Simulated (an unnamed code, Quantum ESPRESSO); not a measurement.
# Ballistic transmission: Al chain with a N atom on top of one atom, part 2 of 4

How well does the junction conduct in the ballistic limit? It is: Al chain with a N atom on top of one atom.

Quantum ESPRESSO 7.5; plane-wave DFT, PBE, GBRV ultrasoft pseudopotentials; cross-check by the unnamed code with PAW datasets.

So far. Step 2 (Self-consistent run): The run needed 32 iterations to bring the estimated error under 1e-07 Ry; the largest force on any atom, held or free, is 4.81 eV/Å.

### 3. The open system

Level of this step: transmission by pwcond, lead and junction from one cell; plane-wave DFT, PBE, GBRV ultrasoft pseudopotentials (Quantum ESPRESSO).

prefixt takes both regions from one run: the lead from 0 to bdl, the scattering region from bdl to bds (units of alat). ikind = 1 puts the same lead on both sides. The program's T_tot counts both spins in a run without spin; the tables below give T per spin.

Contents of cond.in:

```
&inputcond
  outdir = './out'
  prefixt = 'scf'
  tran_file = 'cond.dat'
  bdl = 0.6400000000
  bds = 4.1600000000
  ikind = 1
  ewind = 4.0
  epsproj = 1e-05
  nz1 = 7
  energy0 = 2.0
  denergy = -0.1
/
1
  0.00000000 0.00000000 1.00000000
41
```

Run with:

```
OMP_NUM_THREADS=1 mpirun -n 2 pwcond.x -in cond.in > cond.out
```

Output:

```text
[banner, memory and clock lines left out]
Program PWCOND v.7.5 starts

          URL

     ./out/scf.save/

     IMPORTANT: XC functional enforced from input :
     Exchange-correlation= PBE
                           (   1   4   3   4   0   0   0)
     Any further DFT definition will be discarded
     Please, verify this is what you really want

     negative rho (up, down):  3.707E-05 0.000E+00
     Reading collected, re-writing distributed wavefunctions

===== INPUT FILE containing all the regions =====

     GEOMETRY:

     lattice parameter (alat)  =      14.1729  a.u.
     the volume                =   11843.3270 (a.u.)^3
     the cross section         =     200.8724 (a.u.)^2
     l of the unit cell        =       4.1600 (alat)
     number of atoms/cell      =           14
     number of atomic types    =            2

     crystal axes: (cart. coord. in units of alat)
               a(1) = (  1.0000  0.0000  0.0000 )
               a(2) = (  0.0000  1.0000  0.0000 )
               a(3) = (  0.0000  0.0000  4.1600 )

   Cartesian axes

     site n.     atom                  positions (alat units)
          1        Al     tau(  1)=(  0.5000  0.5000  4.1600  )
          2        Al     tau(  2)=(  0.5000  0.5000  0.3200  )
          3        Al     tau(  3)=(  0.5000  0.5000  0.6400  )
          4        Al     tau(  4)=(  0.5000  0.5000  0.9600  )
          5        Al     tau(  5)=(  0.5000  0.5000  1.2800  )
          6        Al     tau(  6)=(  0.5000  0.5000  1.6000  )
          7        Al     tau(  7)=(  0.5000  0.5000  1.9200  )
          8        N      tau(  8)=(  0.7175  0.5000  1.9200  )
          9        Al     tau(  9)=(  0.5000  0.5000  2.2400  )
         10        Al     tau( 10)=(  0.5000  0.5000  2.5600  )
         11        Al     tau( 11)=(  0.5000  0.5000  2.8800  )
         12        Al     tau( 12)=(  0.5000  0.5000  3.2000  )
         13        Al     tau( 13)=(  0.5000  0.5000  3.5200  )
         14        Al     tau( 14)=(  0.5000  0.5000  3.8400  )

     nr1s                      =           54
     nr2s                      =           54
     nr3s                      =          225
     nr1sx                     =           54
     nr2sx                     =           54
     nr3sx                     =          225
     nr1                       =           60
     nr2                       =           60
     nr3                       =          250
     nr1x                      =           60
     nr2x                      =           60
     nr3x                      =          250

 _______________________________
  Radii of nonlocal spheres:

     type       ibeta     ang. mom.          radius (alat units)
       Al         1         0                    0.1354
       Al         2         1                    0.1354
       Al         3         2                    0.1354
       N          1         0                    0.0853
       N          2         0                    0.0853
       N          3         1                    0.0853
       N          4         1                    0.0853
----- General information -----

--- T calc. with identical leads (ikind=1) ---

     nrx                       =           54
     nry                       =           54
     nz1                       =            7

     energy0               =         2.0E+00
     denergy               =        -1.0E-01
     nenergy               =         41
     ecut2d                =         3.4E+01
     ewind                 =         4.0E+00
     epsproj               =         1.0E-05

     number of k_|| points=    1
                       cryst. coord.
        k(    1) = (   0.0000000   0.0000000), wk =   1.0000000
----- Information about left/right lead -----

     nocros                   =            9
     noins                    =            9
     norb                     =           27
     norbf                    =          116
     nrz                      =           35

      iorb      type   ibeta   ang. mom.   m       position (alat)
        1        1       1        0        1   taunew(   1)=(  0.5000  0.5000  0.0000)
        2        1       2        1        1   taunew(   2)=(  0.5000  0.5000  0.0000)
        3        1       2        1        2   taunew(   3)=(  0.5000  0.5000  0.0000)
        4        1       2        1        3   taunew(   4)=(  0.5000  0.5000  0.0000)
        5        1       3        2        1   taunew(   5)=(  0.5000  0.5000  0.0000)
        6        1       3        2        2   taunew(   6)=(  0.5000  0.5000  0.0000)
        7        1       3        2        3   taunew(   7)=(  0.5000  0.5000  0.0000)
        8        1       3        2        4   taunew(   8)=(  0.5000  0.5000  0.0000)
        9        1       3        2        5   taunew(   9)=(  0.5000  0.5000  0.0000)
       10        1       1        0        1   taunew(  10)=(  0.5000  0.5000  0.3200)
       11        1       2        1        1   taunew(  11)=(  0.5000  0.5000  0.3200)
       12        1       2        1        2   taunew(  12)=(  0.5000  0.5000  0.3200)
       13        1       2        1        3   taunew(  13)=(  0.5000  0.5000  0.3200)
       14        1       3        2        1   taunew(  14)=(  0.5000  0.5000  0.3200)
       15        1       3        2        2   taunew(  15)=(  0.5000  0.5000  0.3200)
       16        1       3        2        3   taunew(  16)=(  0.5000  0.5000  0.3200)
       17        1       3        2        4   taunew(  17)=(  0.5000  0.5000  0.3200)
       18        1       3        2        5   taunew(  18)=(  0.5000  0.5000  0.3200)
       19        1       1        0        1   taunew(  19)=(  0.5000  0.5000  0.6400)
       20        1       2        1        1   taunew(  20)=(  0.5000  0.5000  0.6400)
       21        1       2        1        2   taunew(  21)=(  0.5000  0.5000  0.6400)
       22        1       2        1        3   taunew(  22)=(  0.5000  0.5000  0.6400)
       23        1       3        2        1   taunew(  23)=(  0.5000  0.5000  0.6400)
       24        1       3        2        2   taunew(  24)=(  0.5000  0.5000  0.6400)
       25        1       3        2        3   taunew(  25)=(  0.5000  0.5000  0.6400)
       26        1       3        2        4   taunew(  26)=(  0.5000  0.5000  0.6400)
       27        1       3        2        5   taunew(  27)=(  0.5000  0.5000  0.6400)
    k slab    z(k)  z(k+1)     crossing(iorb=1,norb)
    1   0.0000 0.0183 0.0183   111111111000000000000000000
    2   0.0183 0.0366 0.0183   111111111000000000000000000
    3   0.0366 0.0549 0.0183   111111111000000000000000000
    4   0.0549 0.0731 0.0183   111111111000000000000000000
    5   0.0731 0.0914 0.0183   111111111000000000000000000
[...]
102        1       2        1        3   taunew( 102)=(  0.5000  0.5000  3.2000)
      103        1       3        2        1   taunew( 103)=(  0.5000  0.5000  3.2000)
      104        1       3        2        2   taunew( 104)=(  0.5000  0.5000  3.2000)
      105        1       3        2        3   taunew( 105)=(  0.5000  0.5000  3.2000)
      106        1       3        2        4   taunew( 106)=(  0.5000  0.5000  3.2000)
      107        1       3        2        5   taunew( 107)=(  0.5000  0.5000  3.2000)
      108        1       1        0        1   taunew( 108)=(  0.5000  0.5000  3.5200)
      109        1       2        1        1   taunew( 109)=(  0.5000  0.5000  3.5200)
      110        1       2        1        2   taunew( 110)=(  0.5000  0.5000  3.5200)
      111        1       2        1        3   taunew( 111)=(  0.5000  0.5000  3.5200)
      112        1       3        2        1   taunew( 112)=(  0.5000  0.5000  3.5200)
      113        1       3        2        2   taunew( 113)=(  0.5000  0.5000  3.5200)
      114        1       3        2        3   taunew( 114)=(  0.5000  0.5000  3.5200)
      115        1       3        2        4   taunew( 115)=(  0.5000  0.5000  3.5200)
      116        1       3        2        5   taunew( 116)=(  0.5000  0.5000  3.5200)
 ngper, shell number =          545          70
 ngper, n2d =          545         173
---  E-Ef =    2.0000000  k =    0.0000000   0.0000000
---  ie =          1  ik =          1
 Nchannels of the left tip =            3
 Right moving states:
   k1(2pi/a)   k2(2pi/a)   E-Ef (eV)
   0.1546519  -0.0000031   2.0000000
  -0.3756448  -0.0000006   2.0000000
  -0.3760055  -0.0000016   2.0000000
 Left moving states:
   k1(2pi/a)   k2(2pi/a)   E-Ef (eV)
  -0.1546519  -0.0000031   2.0000000
   0.3756448  -0.0000006   2.0000000
   0.3760055  -0.0000016   2.0000000

 to transmit
 Band j to band i transmissions and reflections:
    j         i     |T_ij|^2    |R_ij|^2

    1 -->     1     0.36766     0.04039
    1 -->     2     0.00000     0.00000
    1 -->     3     0.42580     0.16616
   Total T_j, R_j =    0.79345  0.20655

    2 -->     1     0.00000     0.00000
    2 -->     2     0.12938     0.87062
    2 -->     3     0.00000     0.00000
   Total T_j, R_j =    0.12938  0.87062

    3 -->     1     0.43011     0.16616
    3 -->     2     0.00000     0.00000
    3 -->     3     0.06893     0.33481
   Total T_j, R_j =    0.49904  0.50096

E-Ef(ev), T(x2 spins) =    2.0000000   2.8437311
---  E-Ef =    1.9000000  k =    0.0000000   0.0000000
---  ie =          2  ik =          1
 Nchannels of the left tip =            3
 Right moving states:
   k1(2pi/a)   k2(2pi/a)   E-Ef (eV)
   0.1455797  -0.0000031   1.9000000
  -0.3889445  -0.0000006   1.9000000
  -0.3893125  -0.0000017   1.9000000
 Left moving states:
   k1(2pi/a)   k2(2pi/a)   E-Ef (eV)
  -0.1455797  -0.0000031   1.9000000
   0.3889445  -0.0000006   1.9000000
   0.3893125  -0.0000017   1.9000000

 to transmit
 Band j to band i transmissions and reflections:
    j         i     |T_ij|^2    |R_ij|^2

    1 -->     1     0.36379     0.04087
    1 -->     2     0.00000     0.00000
    1 -->     3     0.42418     0.17115
   Total T_j, R_j =    0.78798  0.21202

    2 -->     1     0.00000     0.00000
    2 -->     2     0.09217     0.90783
    2 -->     3     0.00000     0.00000
   Total T_j, R_j =    0.09217  0.90783

    3 -->     1     0.42843     0.17115
    3 -->     2     0.00000     0.00000
    3 -->     3     0.07058     0.32985
   Total T_j, R_j =    0.49900  0.50100

E-Ef(ev), T(x2 spins) =    1.9000000   2.7582904
---  E-Ef =    1.8000000  k =    0.0000000   0.0000000
---  ie =          3  ik =          1
 Nchannels of the left tip =            3
 Right moving states:
   k1(2pi/a)   k2(2pi/a)   E-Ef (eV)
   0.1363214  -0.0000031   1.8000000
  -0.4025354  -0.0000006   1.8000000
  -0.4029113  -0.0000017   1.8000000
 Left moving states:
   k1(2pi/a)   k2(2pi/a)   E-Ef (eV)
  -0.1363214  -0.0000031   1.8000000
   0.4025354  -0.0000006   1.8000000
   0.4029113  -0.0000017   1.8000000

 to transmit
 Band j to band i transmissions and reflections:
    j         i     |T_ij|^2    |R_ij|^2

    1 -->     1     0.35882     0.04170
    1 -->     2     0.00000     0.00000
    1 -->     3     0.42259     0.17690
   Total T_j, R_j =    0.78141  0.21859

    2 -->     1     0.00000     0.00000
    2 -->     2     0.06125     0.93875
    2 -->     3     0.00000     0.00000
   Total T_j, R_j =    0.06125  0.93875

    3 -->     1     0.42589     0.17690
    3 -->     2     0.00000     0.00000
    3 -->     3     0.07318     0.32403
   Total T_j, R_j =    0.49907  0.50093

E-Ef(ev), T(x2 spins) =    1.8000000   2.6834593
[... further energies and points left out ...]
---  E-Ef =   -1.8000000  k =    0.0000000   0.0000000
---  ie =         39  ik =          1
 Nchannels of the left tip =            1
 Right moving states:
   k1(2pi/a)   k2(2pi/a)   E-Ef (eV)
  -0.1061314  -0.0000033  -1.8000000
 Left moving states:
   k1(2pi/a)   k2(2pi/a)   E-Ef (eV)
   0.1061314  -0.0000033  -1.8000000

 to transmit
 Band j to band i transmissions and reflections:
    j         i     |T_ij|^2    |R_ij|^2

    1 -->     1     0.34979     0.65021
   Total T_j, R_j =    0.34979  0.65021

E-Ef(ev), T(x2 spins) =   -1.8000000   0.6995891
---  E-Ef =   -1.9000000  k =    0.0000000   0.0000000
---  ie =         40  ik =          1
 Nchannels of the left tip =            1
 Right moving states:
   k1(2pi/a)   k2(2pi/a)   E-Ef (eV)
  -0.1186584  -0.0000033  -1.9000000
 Left moving states:
   k1(2pi/a)   k2(2pi/a)   E-Ef (eV)
   0.1186584  -0.0000033  -1.9000000

 to transmit
 Band j to band i transmissions and reflections:
    j         i     |T_ij|^2    |R_ij|^2

    1 -->     1     0.40869     0.59131
   Total T_j, R_j =    0.40869  0.59131

E-Ef(ev), T(x2 spins) =   -1.9000000   0.8173831
---  E-Ef =   -2.0000000  k =    0.0000000   0.0000000
---  ie =         41  ik =          1
 Nchannels of the left tip =            1
 Right moving states:
   k1(2pi/a)   k2(2pi/a)   E-Ef (eV)
  -0.1308187  -0.0000033  -2.0000000
 Left moving states:
   k1(2pi/a)   k2(2pi/a)   E-Ef (eV)
   0.1308187  -0.0000033  -2.0000000

 to transmit
 Band j to band i transmissions and reflections:
    j         i     |T_ij|^2    |R_ij|^2

    1 -->     1     0.46242     0.53758
   Total T_j, R_j =    0.46242  0.53758

E-Ef(ev), T(x2 spins) =   -2.0000000   0.9248319
   T_tot     2.00000      0.28437E+01
   T_tot     1.90000      0.27583E+01
   T_tot     1.80000      0.26835E+01
   T_tot     1.70000      0.26197E+01
   T_tot     1.60000      0.25659E+01
   T_tot     1.50000      0.25192E+01
   T_tot     1.40000      0.24752E+01
   T_tot     1.30000      0.24273E+01
   T_tot     1.20000      0.23561E+01
   T_tot     1.10000      0.23236E+01
   T_tot     1.00000      0.21885E+01
   T_tot     0.90000      0.19558E+01
   T_tot     0.80000      0.14010E+01
   T_tot     0.70000      0.12458E+01
   T_tot     0.60000      0.12118E+01
   T_tot     0.50000      0.12570E+01
   T_tot     0.40000      0.13699E+01
   T_tot     0.30000      0.15392E+01
   T_tot     0.20000      0.17410E+01
   T_tot     0.10000      0.19361E+01
   T_tot    -0.00000      0.20724E+01
   T_tot    -0.10000      0.20710E+01
   T_tot    -0.20000      0.18952E+01
   T_tot    -0.30000      0.20064E+01
   T_tot    -0.40000      0.00000E+00
   T_tot    -0.50000      0.00000E+00
   T_tot    -0.60000      0.00000E+00
   T_tot    -0.70000      0.00000E+00
   T_tot    -0.80000      0.00000E+00
   T_tot    -0.90000      0.00000E+00
   T_tot    -1.00000      0.00000E+00
   T_tot    -1.10000      0.00000E+00
   T_tot    -1.20000      0.00000E+00
   T_tot    -1.30000      0.18183E-01
   T_tot    -1.40000      0.15470E+00
   T_tot    -1.50000      0.29619E+00
   T_tot    -1.60000      0.43681E+00
   T_tot    -1.70000      0.57220E+00
   T_tot    -1.80000      0.69959E+00
   T_tot    -1.90000      0.81738E+00
   T_tot    -2.00000      0.92483E+00

Note: The following floating-point exceptions are signalling: IEEE_UNDERFLOW_FLAG
Note: The following floating-point exceptions are signalling: IEEE_UNDERFLOW_FLAG
```

Read from the output:

| Property | Result |
| --- | --- |
| lead channels at the Fermi level, one spin | 2 |
| transmission at the Fermi level, one spin | 1.036 |
| conductance | 1.036 G₀ |

Per spin. Table of open channels by energy, zero at the Fermi level:

energy (eV), open channels and a bar:
```
    -2.00       1.00 ##########
    -1.90       1.00 ##########
    -1.80       1.00 ##########
    -1.70       1.00 ##########
    -1.60       1.00 ##########
    -1.50       1.00 ##########
    -1.40       1.00 ##########
    -1.20       0.00 
    -1.10       0.00 
    -1.00       0.00 
    -0.90       0.00 
    -0.80       0.00 
    -0.70       0.00 
    -0.60       0.00 
    -0.50       0.00 
    -0.40       0.00 
    -0.30       2.00 ####################
    -0.20       2.00 ####################
    -0.10       2.00 ####################
     0.00       2.00 ####################
     0.10       2.00 ####################
     0.20       2.00 ####################
     0.30       2.00 ####################
     0.40       2.00 ####################
     0.50       2.00 ####################
     0.60       2.00 ####################
     0.70       2.00 ####################
     0.80       2.00 ####################
     0.90       3.00 ##############################
     1.00       3.00 ##############################
     1.10       3.00 ##############################
     1.20       3.00 ##############################
     1.40       3.00 ##############################
     1.50       3.00 ##############################
     1.60       3.00 ##############################
     1.70       3.00 ##############################
     1.80       3.00 ##############################
     1.90       3.00 ##############################
     2.00       3.00 ##############################
```

Per spin. Transmission against energy, zero at the Fermi level:

```
energy (eV)  transmission
      -2.00         0.462
      -1.90         0.409
      -1.70         0.286
      -1.60         0.218
      -1.40        0.0774
      -1.30       0.00909
      -1.20             0
      -1.00             0
      -0.90             0
      -0.80             0
      -0.60             0
      -0.50             0
      -0.30          1.00
      -0.20         0.948
      -0.10          1.04
       0.00          1.04
       0.10         0.968
       0.20         0.870
       0.30         0.770
       0.50         0.629
       0.60         0.606
       0.80         0.700
       0.90         0.978
       1.00          1.09
       1.20          1.18
       1.30          1.21
       1.40          1.24
       1.60          1.28
       1.70          1.31
       1.90          1.38
       2.00          1.42
```

At no point does T exceed the number of channels.

(Part 2 of 4 ends here.)

[Logs are printed without paths, hosts, clocks, repeated set-up lines and the standing remarks that a program may print on its own settings, such as how far it seeks lower states.]

[Hosts, paths, dates, database ids (printed as entryN), source tags and the programs' standing remarks are cut or masked in the printed files.]

[Maps of the electrostatic potential energy from the unnamed code leave out the sawtooth potential of an applied field or a dipole correction, so their vacuum need not be flat; planar profiles and work functions include it.]
